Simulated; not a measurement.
System: CdF2 (fluorite (111) film, 3 layers).

The cell holds 9 atoms: 6 F and 3 Cd. Its edges and angles: a = 3.810 Å, b = 3.810 Å, c = 38.000 Å, α = 90.0°, β = 90.0°, γ = 120.0°. It derives from CdF2. Vacuum lies along c.

```xyz
9
Lattice="3.8099 0.0000 0.0000 -1.9049 3.2995 0.0000 0.0000 0.0000 38.0000" Properties=species:S:1:pos:R:3
F     1.9049    1.0998   21.2632
Cd    0.0000    0.0000   21.9921
F     0.0000    2.1996   22.7123
F     0.0000    2.1996   18.2702
Cd    1.9049    1.0998   19.0000
F     0.0000    0.0000   19.7298
F     0.0000    0.0000   15.2877
Cd    0.0000    2.1996   16.0079
F     1.9049    1.0998   16.7368
```

The structure was relaxed with LDA (ions only). The runs that relaxed it are not among those shown. PAW set soft_2, made with PBE.

Gaps computed with an electronic-structure code without a self-energy: LDA 3.12 eV, LDA+SOC 3.12 eV and HSE06 5.43 eV.

Q: What gap should G0W0 on LDA give (6×6×1 mesh, 568 empty bands, screening to 65 eV, default PAW files)?

About 6.32 eV: on its mesh the run moves the gap from 3.13 eV by +3.20 eV. Among the scalar-relativistic levels given, HSE06 is nearest (−0.89 eV). Bands and cutoff are finite, so the gap is not at the basis limit. The miss can reach some tenths of an eV and take either sign; the mesh is an error of its own. In a film the band edges may be surface states, so its gap need not approach the bulk's. At these cutoffs the gaps of films stand short of the band limit, often by tenths of an eV, while the trend with thickness is less touched. The mesh in the plane is coarse for a sheet; gap and any exciton binding can still move on denser ones. A d shell, filled or nearly so, lies near the gap. One-shot GW converges very slowly in bands there, not always from below, and on a semilocal start the gap tends to come out low; starts rich in exact exchange can overshoot instead. The many-body steps are scalar-relativistic: spin-orbit coupling is not in them.

Measured cost of this study's runs, whether or not they are used above (CdF2, 9 atoms, k-mesh 6×6×1, cutoff 420 eV), all on 8 threads of Arm Neoverse V1, shared host:

| run | level | empty bands | screening cutoff | frequencies | wall time |
| --- | --- | --- | --- | --- | --- |
| SCF and bands | LDA | – | – | – | 6 s |
| G0W0 | LDA | 568 | 65 eV | contour deformation | 5.7 min |
| SCF and bands | HSE06 | – | – | – | 1.7 min |
| SCF and bands | LDA, spin-orbit | – | – | – | 30 s |

[Paths, hosts, dates, memory and timing lines, banners, echoed tables and standing remarks are left out of the program output.]

[Logs are printed without paths, hosts, clocks, repeated set-up lines and the standing remarks that a program may print on its own settings, such as how far it seeks lower states.]

[Runs of the session that timed out or met a known fault of the program may be left out.]

[Cells called generated may have been cut or substituted from an entry of the Crystallography Open Database or the Materials Project.]

[Hosts, paths, dates, database ids (printed as entryN), source tags and the programs' standing remarks are cut or masked in the printed files.]
